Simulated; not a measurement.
# PbS (model cell, started as NiAs type): phonon inputs changed

Wanted: the effect of changed and faulty phonon settings on PbS (model cell, started as NiAs type).

Calculated with an electronic-structure code; DFT PBEsol, scalar-relativistic, plane waves, PAW.

The structure was built from a prototype and need not be the compound's stable phase.

### Step 1. The structure

Symmetry: P6_3/mmc, No. 194, hexagonal system. The conventional cell has a = 4.068 Å, b = 4.068 Å, c = 7.269 Å, α = 90.00°, β = 90.00°, γ = 120.00°. Pb has 6 S at 2.97 Å nearest. Nearest to S lie 6 Pb at 2.97 Å. Farther neighbours and most contacts between anions are not listed.

### Step 2. Linear response at the zone centre

The cell comes from relaxations at this level that are not shown. The zone centre comes first: it holds the modes that light can see, as far as symmetry allows. No field response is asked, since the mesh shows no gap.

Contents of input.yaml:

```yaml
crystal:
  lattice:
    - [4.0683400408, 0.0, 0.0]
    - [-2.0341700204, 3.5232858266, 0.0]
    - [0.0, 0.0, 7.2689196984]
  atoms:
    - { symbol: Pb, position: [0.0, 0.0, 0.0] }
    - { symbol: Pb, position: [0.0, 0.0, 0.5] }
    - { symbol: S, position: [0.3333333333, 0.6666666667, 0.25] }
    - { symbol: S, position: [0.6666666667, 0.3333333333, 0.75] }
kpoints:
  mp_grid: { grid: [12, 12, 6] }
hamiltonian:
  xc: pbesol
scf:
  occupations: { method: methfessel_paxton, width: 0.15 }
output:
  eigenvalues: true
phonons:
  method: dfpt
```

Launch:

```
dft run input.yaml --threads 4 --pin off --max-ram 7168MiB --backend cpu --events-out ev --progress --plain --runs-dir out
```

Numbers of over 12 decimals in the logs are rounded to 6 here.

The log of the run:

```text
Engine: dft, x86_64-unknown-linux-gnu
Pseudopotentials: kind: paw
Pseudopotential: Pb, paw, valence charge 14, recommended cutoff 420 eV (normal), Pb.paw
Pseudopotential: S, paw, valence charge 6, recommended cutoff 420 eV (normal), S.paw
Functional definition: PBEsol
  exchange = pbesol_x
  correlation = pbesol_c
Crystal: 4 atoms, lattice volume = 104.192 Å³
Basis set: ecut = 420 eV, 2005 PW (Γ), exchange–correlation on 60×60×100 points (8 copies of the dense FFT grid, shifted against one another)
Bands: 24, of which v1, the nominal top of the filled ones, is band 20 counted from 1 (19 counted from 0)
Symmetry: 24 space group operations
k-points: 242 of 864 (irreducible under 2 space group operations, time reversal used)
Non-local potential: Pb, projectors of the file, l = 0: 2, l = 1: 2, l = 2: 2, l = 3: 2
Non-local potential: S, projectors of the file, l = 0: 2, l = 1: 2, l = 2: 2
PAW form: soft (Blöchl's): semilocal exchange-correlation on the pseudo side does not see the compensation charge
PAW frozen core: Pb, regenerated for the run's functional, and the local potential with it (the file was generated under x = pbe(κ = 0.804, μ = 0.219515), c = pbe(β = 0.066725))
PAW frozen core: S, regenerated for the run's functional, and the local potential with it (the file was generated under x = pbe(κ = 0.804, μ = 0.219515), c = pbe(β = 0.066725))
PAW one-centre angular grid: Pb, 590 points (default); XC on 64 Gauss nodes
PAW one-centre angular grid: S, 110 points (default); XC on 64 Gauss nodes
Initial density: superposition of atomic densities (neutral atoms: chi_scale 0, normalization atom), corrected by the library's trained network
Initial wavefunctions: pseudopotential atomic-orbital guess
Functional: x = pbesol(κ = 0.804, μ = 0.123457), c = pbesol(β = 0.046)
SCF iter   1: F=—  HF=-25281.605852 eV  |F-HF|=—  |Δ(HF+E_count)|=         —  Δρ=4.26e-3  dr2=3.54e-2  ethr=1.77e-3  ⟨swp⟩=6.2  Hψ=27047  notcnv=0
preconditioner: auto → Kerker (q_TF=auto, 2.326 Å⁻¹)  [metal: Δε(μ)=0.013 eV  Ē_g=13.841 eV  σ=0.150 eV  W_gap=0.08  n_scr=22 (ndim 8)  ℏωp=23.0 eV  f_vac=0.000  D(μ)=0.18/eV (n_scr^D=0)]
SCF iter   2: F=—  HF=-25281.595507 eV  |F-HF|=—  |Δ(HF+E_count)|=   1.03e-2  S|Δr|=    0.00e0  Δρ=1.90e-3  dr2=6.21e-3  ethr=8.85e-5  ⟨swp⟩=1.2  Hψ=7970  notcnv=0
SCF iter   3: F=—  HF=-25281.593933 eV  |F-HF|=—  |Δ(HF+E_count)|=   1.57e-3  S|Δr|=    0.00e0  Δρ=3.73e-4  dr2=1.61e-4  ethr=1.55e-5  ⟨swp⟩=2.0  Hψ=7246  notcnv=0
SCF iter   4: F=—  HF=-25281.593936 eV  |F-HF|=—  |Δ(HF+E_count)|=   2.64e-6  S|Δr|=    0.00e0  Δρ=1.34e-4  dr2=1.97e-5  ethr=4.02e-7  ⟨swp⟩=2.4  Hψ=8117  notcnv=0
SCF iter   5: F=—  HF=-25281.593938 eV  |F-HF|=—  |Δ(HF+E_count)|=   2.26e-6  S|Δr|=    0.00e0  Δρ=2.80e-5  dr2=1.23e-6  ethr=4.92e-8  ⟨swp⟩=2.3  Hψ=8132  notcnv=0
SCF iter   6: F=—  HF=-25281.593941 eV  |F-HF|=—  |Δ(HF+E_count)|=   3.62e-6  S|Δr|=    0.00e0  Δρ=9.38e-6  dr2=1.63e-7  ethr=3.08e-9  ⟨swp⟩=2.2  Hψ=8180  notcnv=0
SCF iter   7: F=—  HF=-25281.593942 eV  |F-HF|=—  |Δ(HF+E_count)|=   9.60e-8  S|Δr|=    0.00e0  Δρ=2.40e-6  dr2=6.27e-9  ethr=4.08e-10  ⟨swp⟩=2.7  Hψ=9915  notcnv=0
SCF iter   8: F=—  HF=-25281.593942 eV  |F-HF|=—  |Δ(HF+E_count)|=   3.37e-9  S|Δr|=    0.00e0  Δρ=6.42e-7  dr2=4.27e-10  ethr=1.57e-11  ⟨swp⟩=2.3  Hψ=8590  notcnv=0
SCF iter   9: F=—  HF=-25281.593942 eV  |F-HF|=—  |Δ(HF+E_count)|=  9.82e-11  S|Δr|=    0.00e0  Δρ=1.36e-7  dr2=1.40e-11  ethr=1.07e-12  ⟨swp⟩=2.0  Hψ=10643  notcnv=0
SCF iter  10: F=-25281.593942 eV  HF=-25281.593942 eV  |F-HF|=3.64e-12  |Δ(HF+E_count)|=    0.00e0  S|Δr|=    0.00e0  Δρ=1.73e-8  dr2=3.91e-13  ethr=1.00e-12  ⟨swp⟩=5.6  Hψ=25006  notcnv=0
SCF 1 converged in 10 iterations: F = -25281.593942 eV  dr2 = 3.91e-13
  greatest PAW one-centre occupation: 0.982 electrons in one spin orbital (limit 2), on the Pb atom at site 0 (counted from 0), in its partial waves of l = 2
DFPT response loops at Γ: preconditioner auto → Kerker (q_TF=auto, 2.326 Å⁻¹) (partly filled bands, converged f_vac=0.000); β = 1.00, the filter's whole step (`scf.mixing.beta` (0.50) is not read by the response loops under this deck's `scf.mixing.preconditioner`; to damp them name `kerker` or `kerker_dos`, under which they read `scf.mixing.beta`, and type it under 1.00, their step now; both keys bind the ground state too); Broyden in place of MSR1
SCF converged after 10 iterations
Stability not checked: this state was not tested for a lower state beside it, because cold or Methfessel-Paxton smearing, or corrected tetrahedra, fill the levels in a way that the test cannot read (fill_not_monotonic; see scf.lower_state_search)
Free energy (F): -25281.593942 eV
Harris-Foulkes:  -25281.593942 eV  (|F-HF|=3.64e-12)
Internal energy: -25281.594037 eV  (E = F + TS)
E sigma→0 (E₀):  -25281.593965 eV
Entropy (-TS):   0.000095 eV (0.024 meV/atom)
Fermi energy:    8.570367 eV
Step filling:    the computed levels leave a gap of 0.0000 eV = 0.0 smearing widths at the electron count; against every level under it full and every level over it empty, smearing changes F+E_penalty+E_count by +4.68e-3 meV and its σ→0 estimate by -0.019 meV
--- Per-component energies (eV) ---
  E_band       = -115.577290
  E_kinetic    = 786.796584
  E_local      = -2477.500356  (includes V_loc(G=0)·N_el)
  E_nonlocal   = 761.606892
  E_hartree    = 963.305699
  E_xc         = -631.207332
  E_vxc        = -440.995237  (∫ρ·V_xc dr)
  E_paw        = -21674.653915  (= ΣΔE_a)
  E_vpaw       = -672.096656  (= ΣTr[D̂ρ^β])
  E_aug_tail   = 0.000096  (compensation charges beyond the density's cutoff)
  E_ewald      = -3010.189836
  E_core_change = 0.248132  (= ΣΔE_core)
  E_smearing   = 0.000095  (= −TS)
  E_closure    = 0.000000  (closes the sum)
  Σ components = -25281.593942   (vs F -25281.593942, Δ=0.00e0)
--- Band table (eV; the first three rows and the last of 242) ---
  k-point 0: bands = [... 16 lower, 6.3468, 6.8080, 6.8080, 8.5991, 8.8640, 11.6750, 11.6750, 12.1515]
  k-point 1: bands = [... 16 lower, 6.3785, 6.7784, 6.7784, 8.0838, 9.4321, 11.6738, 11.6738, 12.0681]
  k-point 2: bands = [... 16 lower, 6.4648, 6.6962, 6.6962, 7.4860, 10.1898, 11.6890, 11.6890, 11.8985]
  k-point 241: bands = [... 16 lower, 5.5206, 5.5206, 6.9061, 6.9061, 9.4688, 9.4688, 11.8851, 11.8851]
--- Phonons (Γ-DFPT): 4 representative perturbations + reference, on 242 of 864 k-points (Σ response iterations 12) ---
  k mesh reduced under 2 symmetry operations, with k and −k counted as one. Each operation leaves every solved perturbation unchanged. A smaller set is not used because it would not reduce the number of displacements times k-points to solve
  ASR residual: 1.541e-5 → 0.000e0 eV/Å²; symmetrization residual: 6.310e-6 eV/Å²
  ASR residual per site (eV/Å²): 1.54e-5 1.54e-5 2.22e-6 2.22e-6
  Γ frequencies (cm⁻¹): -34.24 0.00 0.00 0.00 34.15 34.15 106.54 106.54 118.28 179.54 179.54 238.21
  non-analytic LO–TO correction: not included (Born effective charges unavailable; polar crystals: no LO–TO splitting at Γ)
```

It took 41 s on 4 threads of Intel Xeon 6975P-C (Granite Rapids), shared host; peak memory 2.3 GiB.

The column dr2 measures how far the density is from self-consistency, as an energy; F and HF (Harris–Foulkes) agree once it is small.

Numbers from this step:

| Property | Result |
| --- | --- |
| volume per atom | 26.05 Å³ |
| gap on the k-mesh | 0 eV |
| sum-rule residual before enforcement | 1.54e-5 eV/Å² |
| point group | 6/mmm |
| highest optical mode at the zone centre (no LO-TO term) | 238.2 cm⁻¹ |
| lowest optical zone-centre mode | -34.24 cm⁻¹ |

Patterns of degenerate modes are one choice out of their space. The modes at Γ (shares of kinetic energy by element, %) (negative means imaginary):

```csv
mode,frequency (cm⁻¹),symmetry,Pb %,S %
1,-34.2,A2u,13,87
2,0.0,acoustic,87,13
3,0.0,acoustic,87,13
4,0.0,acoustic,87,13
5,34.1,E2u,100,0
6,34.1,E2u,100,0
7,106.5,E1u,13,87
8,106.5,E1u,13,87
9,118.3,B2u,100,0
10,179.5,E2g,0,100
11,179.5,E2g,0,100
12,238.2,B1g,0,100
```

Displacements in mode 1 (-34.2 cm⁻¹), the largest set to 1:
```
Pb1  0.00  0.00 -0.15
Pb2  0.00  0.00 -0.15
S3   0.00  0.00  1.00
S4   0.00  0.00  1.00
```

Displacements in mode 6 (34.1 cm⁻¹), the largest set to 1:
```
Pb1 -1.00 -0.06  0.00
Pb2  1.00  0.06  0.00
S3   0.00  0.00  0.00
S4   0.00  0.00  0.00
```

Before it was imposed, the acoustic sum rule was missed by 1.5e-5 eV/Å². Small misses are needed for a sound result but don't prove that mesh and cutoff are converged. The lowest optical mode is imaginary, 34.2i cm⁻¹, so the energy falls along it.

### Step 3. Phonons on a q mesh

The mesh has a single point along some directions, so zone-edge points there are not solved. Linear response on a 2×2×1 q mesh gives force constants as far as a supercell of that size would.

Changes to input.yaml since step 2:

```diff
@@ -20 +20,9 @@
   method: dfpt
+  qmesh: [2, 2, 1]
+  temperatures: { t_max: 1000, t_step: 50 }
+  qpath:
+    path:
+      - [[0.0, 0.0, 0.0], [0.5, 0.0, 0.0], [0.33333333, 0.33333333, 0.0], [0.0, 0.0, 0.0], [0.0, 0.0, 0.5], [0.5, 0.0, 0.5], [0.33333333, 0.33333333, 0.5], [0.0, 0.0, 0.5]]
+      - [[0.5, 0.0, 0.5], [0.5, 0.0, 0.0]]
+      - [[0.33333333, 0.33333333, 0.5], [0.33333333, 0.33333333, 0.0]]
+    npoints: 10
```

The log of the run:

```text
[...]
Crystal: 4 atoms, lattice volume = 104.192 Å³
Basis set: ecut = 420 eV, 2005 PW (Γ), exchange–correlation on 60×60×100 points (8 copies of the dense FFT grid, shifted against one another)
Bands: 24, of which v1, the nominal top of the filled ones, is band 20 counted from 1 (19 counted from 0)
Symmetry: 24 space group operations
k-points: 76 of 864
[...]
SCF iter   1: F=—  HF=-25281.605932 eV  |F-HF|=—  |Δ(HF+E_count)|=         —  Δρ=4.26e-3  dr2=3.54e-2  ethr=1.77e-3  ⟨swp⟩=6.2  Hψ=8489  notcnv=0
[...]
SCF iter  10: F=-25281.593942 eV  HF=-25281.593942 eV  |F-HF|=1.09e-11  |Δ(HF+E_count)|=  1.09e-11  S|Δr|=    0.00e0  Δρ=1.55e-8  dr2=3.05e-13  ethr=1.00e-12  ⟨swp⟩=5.5  Hψ=7858  notcnv=0
SCF 1 converged in 10 iterations: F = -25281.593942 eV  dr2 = 3.05e-13
[...]
phonons: the bands overlap, so this run is a metal and interpolates without the dipole-dipole term. If the crystal is really an insulator or semiconductor, its LO-TO splitting is missing
NSCF: frozen V_eff on 76 k-points
[...]
DFPT response loops at q = (0, 0, 0) (fractional): preconditioner auto → Kerker (q_TF=auto, 2.326 Å⁻¹) (partly filled bands, converged f_vac=0.000); β = 1.00, the filter's whole step (`scf.mixing.beta` (0.50) is not read by the response loops under this deck's `scf.mixing.preconditioner`; to damp them name `kerker` or `kerker_dos`, under which they read `scf.mixing.beta`, and type it under 1.00, their step now; both keys bind the ground state too); Broyden in place of MSR1
[...]
SCF converged after 10 iterations
[...]
Free energy (F): -25281.593942 eV
[...]
Internal energy: -25281.594037 eV  (E = F + TS)
E sigma→0 (E₀):  -25281.593965 eV
Entropy (-TS):   0.000095 eV (0.024 meV/atom)
Fermi energy:    8.570367 eV
[...]
--- Band table (eV; the first three rows and the last of 76) ---
  k-point 0: bands = [... 16 lower, 6.3468, 6.8080, 6.8080, 8.5991, 8.8640, 11.6750, 11.6750, 12.1515]
  k-point 1: bands = [... 16 lower, 6.3785, 6.7784, 6.7784, 8.0838, 9.4321, 11.6738, 11.6738, 12.0681]
  k-point 2: bands = [... 16 lower, 6.4648, 6.6962, 6.6962, 7.4860, 10.1898, 11.6890, 11.6890, 11.8985]
  k-point 75: bands = [... 16 lower, 6.2281, 6.2281, 6.3125, 6.3125, 8.8994, 8.8994, 12.1813, 12.1813]
--- Phonons (Γ-DFPT): 4 representative perturbations + reference (Σ response iterations 12) ---
  ASR residual: 1.275e-5 → 0.000e0 eV/Å²; symmetrization residual: 2.890e-6 eV/Å²
  ASR residual per site (eV/Å²): 1.28e-5 1.28e-5 2.05e-6 2.05e-6
[...]
--- Phonons (arbitrary-q DFPT): 2 irreducible q on the 2×2×1 mesh ---
  q = [0.0000, 0.0000, 0.0000] (star 1, of the zone-centre solve; hermiticity 1.07e-6, symmetrization 3.95e-12): -34.23 -0.00 -0.00 0.00 34.15 34.15 106.54 106.54 118.28 179.54 179.54 238.21
  q = [0.0000, -0.5000, 0.0000] (star 3, 6 solved perturbations in 1242 linear systems a pass and spin channel, the states on 242 of 864 k-point pairs; hermiticity 1.22e-6, symmetrization 3.05e-13): -64.79 22.21 35.98 47.69 59.87 70.72 86.53 94.02 111.19 181.48 205.10 216.53
  sum rule: each row above includes the acoustic sum rule's correction from the zone centre's row sums; it moved no ω² by more than (0.13 cm⁻¹)²
  mesh force constants: q→R imaginary residual 2.52e-17; ASR residual 1.275e-5 → 0.000e0 eV/Å²; symmetrization residual 3.997e-15 eV/Å²
  interpolated dispersion: 93 rows × 12 modes
  density of states and harmonic sums: on the 18×18×9 q-mesh, interpolated from the force constants of a 2×2×1 supercell (no non-analytic term)
  largest difference from the sums on the solved wave vectors: F 2.87e-1 eV, S 4.35e-4 and C_V 1.48e-4 eV/K
  zero-point energy: 0.076164 eV/cell   skipped modes (ω ≤ 0): 16, of them read as no rigid motion or as one in doubt: 13 (3.841e-2 modes/cell left out, lowest -64.79 cm⁻¹)   left out of the sums: 3.29e-3 of the cell's modes: C_V's classical limit lies that fraction below 3 k_B per atom; for a crystal, a wire or a layer, F and S can be off by more, and a phonons.interpolated_qmesh denser along its periods is the remedy for the sampling
```

The job ended after 71 s (4 threads; peak memory 1.7 GiB).

This step gave:

```yaml
sum_rule_residual_before_enforcement: 1.28e-5 eV/Å²
lowest_optical_zone_centre_mode: -34.23 cm⁻¹
lowest_mode_on_the_q_mesh_acoustic_modes_at_gamma_apart: -64.79 cm⁻¹
highest_frequency_at_a_solved_wavevector_no_lo_to_term_at_gamma: 238.2 cm⁻¹
```

Frequencies (cm⁻¹) solved at each irreducible wavevector; negative means imaginary. Frequencies by wavevector, by row:

```csv
q in reciprocal lattice units,star,mode 1,mode 2,mode 3,mode 4,mode 10,mode 11,mode 12
0 0 0,1,-34.2,0,0,0,179.5,179.5,238.2
0 -0.5 0,3,-64.8,22.2,36,47.7,181.5,205.1,216.5
```

Symmetry leaves 2 wavevectors to solve. The lowest mode among them, the acoustic zeros apart, lies at q = (0, -0.5, 0) and is imaginary, 64.8i cm⁻¹, so the energy falls along it.

### Step 4. Test: one atom moved

The change under test: one atom moved. Away from rest the second derivatives are not those of a minimum. Against the base run the input also has no q mesh and a cap on SCF iterations.

Contents of input.yaml:

```yaml
crystal:
  lattice:
    - [4.0683400408, 0.0, 0.0]
    - [-2.0341700204, 3.5232858266, 0.0]
    - [0.0, 0.0, 7.2689196984]
  atoms:
    - { symbol: Pb, position: [0.0196640397, 0.0, 0.0] }
    - { symbol: Pb, position: [0.0, 0.0, 0.5] }
    - { symbol: S, position: [0.3333333333, 0.6666666667, 0.25] }
    - { symbol: S, position: [0.6666666667, 0.3333333333, 0.75] }
kpoints:
  mp_grid: { grid: [12, 12, 6] }
hamiltonian:
  xc: pbesol
scf:
  occupations: { method: methfessel_paxton, width: 0.15 }
  max_iter: 100
output:
  eigenvalues: true
phonons:
  method: dfpt
```

The log of the run:

```text
[...]
Crystal: 4 atoms, lattice volume = 104.192 Å³
Basis set: ecut = 420 eV, 2005 PW (Γ), exchange–correlation on 60×60×100 points (8 copies of the dense FFT grid, shifted against one another)
Bands: 24, of which v1, the nominal top of the filled ones, is band 20 counted from 1 (19 counted from 0)
Symmetry: 2 space group operations
k-points: 436 of 864 (irreducible under 1 space group operation, time reversal used)
[...]
SCF iter   1: F=—  HF=-25281.602483 eV  |F-HF|=—  |Δ(HF+E_count)|=         —  Δρ=4.27e-3  dr2=3.54e-2  ethr=1.77e-3  ⟨swp⟩=6.2  Hψ=48825  notcnv=0
[...]
SCF iter  10: F=-25281.590625 eV  HF=-25281.590625 eV  |F-HF|=7.28e-12  |Δ(HF+E_count)|=  1.82e-11  S|Δr|=    0.00e0  Δρ=3.45e-8  dr2=1.52e-12  ethr=1.00e-12  ⟨swp⟩=6.0  Hψ=49106  notcnv=0
SCF 1 converged in 10 iterations: F = -25281.590625 eV  dr2 = 1.52e-12
[...]
SCF converged after 10 iterations
[...]
Free energy (F): -25281.590625 eV
[...]
Internal energy: -25281.590743 eV  (E = F + TS)
E sigma→0 (E₀):  -25281.590655 eV
Entropy (-TS):   0.000118 eV (0.030 meV/atom)
Fermi energy:    8.574563 eV
[...]
--- Band table (eV; the first three rows and the last of 436) ---
  k-point 0: bands = [... 16 lower, 6.3452, 6.8072, 6.8076, 8.6053, 8.8634, 11.6765, 11.6790, 12.1509]
  k-point 1: bands = [... 16 lower, 6.3757, 6.7790, 6.7792, 8.0865, 9.4348, 11.6694, 11.6721, 12.0734]
  k-point 2: bands = [... 16 lower, 6.4580, 6.7019, 6.7035, 7.4878, 10.1927, 11.6621, 11.6659, 11.9079]
  k-point 435: bands = [... 16 lower, 5.5759, 5.6415, 5.7410, 5.7862, 10.9209, 11.0969, 11.2035, 11.3355]
[...]
k mesh reduced under 1 symmetry operation, with k and −k counted as one. Each operation leaves every solved perturbation unchanged. A smaller set is not used because it would not reduce the number of displacements times k-points to solve
  ASR residual: 2.015e-5 → 0.000e0 eV/Å²; symmetrization residual: 4.868e-6 eV/Å²
  ASR residual per site (eV/Å²): 2.01e-5 1.92e-5 4.28e-6 4.28e-6
[...]
```

Wall time 2.3 min (4 threads); peak memory 3.7 GiB.

The run finished. A setting was moved off its sound value on purpose, so it serves as a test and not as the result.

The fault put into the input: an atom off its rest position.

[end of part 1 of 2]

[Logs are printed without paths, hosts, clocks, repeated set-up lines and the standing remarks that a program may print on its own settings, such as how far it seeks lower states.]

[Hosts, paths, dates, database ids (printed as entryN), source tags and the programs' standing remarks are cut or masked in the printed files.]
